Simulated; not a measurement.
## Simulated STM of V(110)-(rectangular two-atom cell)-In, longbridge site

What would an STM show on V(110)-(rectangular two-atom cell)-In, longbridge site at several biases?

Program: an electronic-structure code. Level of theory: plane-wave DFT, PBE, built-in PAW, in the first sound run; inputs show where later runs differ. Results are calculated unless marked as measured.

## 1. The structure

The cell holds 9 atoms: 8 V and 1 In. Its edges and angles: a = 4.271 Å, b = 3.020 Å, c = 26.008 Å, α = 90.0°, β = 90.0°, γ = 90.0°. Vacuum lies along c.

As a file:

```cif
data_structure
_symmetry_space_group_name_H-M 'P 1'
_symmetry_Int_Tables_number 1
_cell_length_a 4.2709
_cell_length_b 3.0200
_cell_length_c 26.0084
_cell_angle_alpha 90.000
_cell_angle_beta 90.000
_cell_angle_gamma 90.000
_cell_volume 335.46
loop_
_atom_site_label
_atom_site_type_symbol
_atom_site_fract_x
_atom_site_fract_y
_atom_site_fract_z
_atom_site_occupancy
V1 V 0.00000 0.00000 0.32682 1
V2 V 0.50000 0.50000 0.32682 1
V3 V 0.00000 0.50000 0.40892 1
V4 V 0.50000 0.00000 0.40892 1
V5 V 0.00000 0.00000 0.49103 1
V6 V 0.50000 0.50000 0.49103 1
V7 V 0.00000 0.50000 0.57314 1
V8 V 0.50000 0.00000 0.57314 1
In9 In 0.00000 0.00000 0.67318 1
```

## 2. Relaxation

The structure is relaxed first, because levels and dipoles at a surface follow the positions of the outer atoms.

input.yaml

```yaml
crystal:
  lattice:
    - [4.2709249584, 0.0, 0.0]
    - [0.0, 3.02, 0.0]
    - [0.0, 0.0, 26.0084058848]
  atoms:
    - { symbol: V, position: [0.0, 0.0, 0.3268174158] }
    - { symbol: V, position: [0.5, 0.5, 0.3268174158] }
    - { symbol: V, position: [0.0, 0.5, 0.4089240427] }
    - { symbol: V, position: [0.5, 0.0, 0.4089240427] }
    - { symbol: V, position: [0.0, 0.0, 0.4910306697] }
    - { symbol: V, position: [0.5, 0.5, 0.4910306697] }
    - { symbol: V, position: [0.0, 0.5, 0.5731372966] }
    - { symbol: V, position: [0.5, 0.0, 0.5731372966] }
    - { symbol: In, position: [0.0, 0.0, 0.6731825842] }
kpoints:
  mp_grid: { grid: [7, 9, 1] }
hamiltonian:
  xc: pbe
scf:
  occupations: { method: fermi_dirac, width: 0.1 }
  convergence: { dr2_threshold: 1.0e-08 }
efield:
  axis: 3
  dipole_correction: true
  ramp_position: 0.97
  ramp_width: 0.06
relax:
  f_tol: 0.015
  max_steps: 90
  constraints: [{ sites: [0, 1, 2, 3] }]
output:
  write_potential: true
  write_density: true
  volumetric_format: npy
```

On the command line:

```bash
$ dft run input.yaml --threads 2 --pin off --max-ram 3072MiB --backend cpu --events-out ev --progress --plain --runs-dir out
```

Planned after this: band densities for the images; varying the input; varying the input: efield.amplitude = -0.3. Settings of the main run: cutoff 420 eV, 14×20×1 k-mesh, Fermi-Dirac occupations, smearing width 0.05 eV, surface V(110)-(rectangular two-atom cell)-In, longbridge site, biases (-0.3, -1, -2, 0.3, 1, 2) V, heights (3, 4.5) Å.

Before running: what should come out for the filled states, sample bias -0.3 V, setpoint the mean density at 4.5 Å; and empty states, sample bias +2 V, setpoint the mean density at 3 Å?

An odd count of 117 valence electrons without spin polarisation leaves states at the Fermi level. The bright spots lie over In in the filled states and over In in the empty states, with corrugations from 0.19 to 0.67 Å. Between 3 and 5 Å the density falls as exp(−2κz) with κ from 1.04 to 1.16 Å⁻¹, so the current drops by a factor of 8.1 to 10 per ångström.

| Item | Value |
| --- | --- |
| work function | 4.47 eV |
| filled states, sample bias -0.3 V, setpoint the mean density at 3 Å | corrugation 0.49 Å, highest over In |
| filled states, sample bias -0.3 V, setpoint the mean density at 4.5 Å | corrugation 0.19 Å, highest over In |
| filled states, sample bias -1 V, setpoint the mean density at 3 Å | corrugation 0.59 Å, highest over In |
| filled states, sample bias -1 V, setpoint the mean density at 4.5 Å | corrugation 0.23 Å, highest over In |
| filled states, sample bias -2 V, setpoint the mean density at 3 Å | corrugation 0.57 Å, highest over In |
| filled states, sample bias -2 V, setpoint the mean density at 4.5 Å | corrugation 0.23 Å, highest over In |
| empty states, sample bias +0.3 V, setpoint the mean density at 3 Å | corrugation 0.65 Å, highest over In |
| empty states, sample bias +0.3 V, setpoint the mean density at 4.5 Å | corrugation 0.28 Å, highest over In |
| empty states, sample bias +1 V, setpoint the mean density at 3 Å | corrugation 0.62 Å, highest over In |
| empty states, sample bias +1 V, setpoint the mean density at 4.5 Å | corrugation 0.25 Å, highest over In |
| empty states, sample bias +2 V, setpoint the mean density at 3 Å | corrugation 0.67 Å, highest over In |
| empty states, sample bias +2 V, setpoint the mean density at 4.5 Å | corrugation 0.26 Å, highest over In |

The Tersoff-Hamann model takes an s-wave tip and leaves out forces between tip and sample. The in-plane cell was held at the value typed in, not relaxed. The main runs have no spin polarisation; a magnetic state could lie lower and would change these results. Spin-orbit coupling is left out, which matters for the bands of elements this heavy.

Wall times in the study that this comes from, which may hold more runs than are used here (PBE, V8In, 9 atoms, cutoff 420 eV), all on 2 threads of Arm Neoverse N1, shared host:

| run | k-mesh | wall time |
| --- | --- | --- |
| relaxation of atoms | 7×9×1 | 3.9 min |
| SCF and DOS | 14×20×1 | 7.2 min |
| SCF (altered settings) | 4×5×1 | 32 s |
| SCF (altered settings) | 14×20×1 | 7.5 min |

[Logs are printed without paths, hosts, clocks, repeated set-up lines and the standing remarks that a program may print on its own settings, such as how far it seeks lower states.]

[Hosts, paths, dates, database ids (printed as entryN), source tags and the programs' standing remarks are cut or masked in the printed files.]
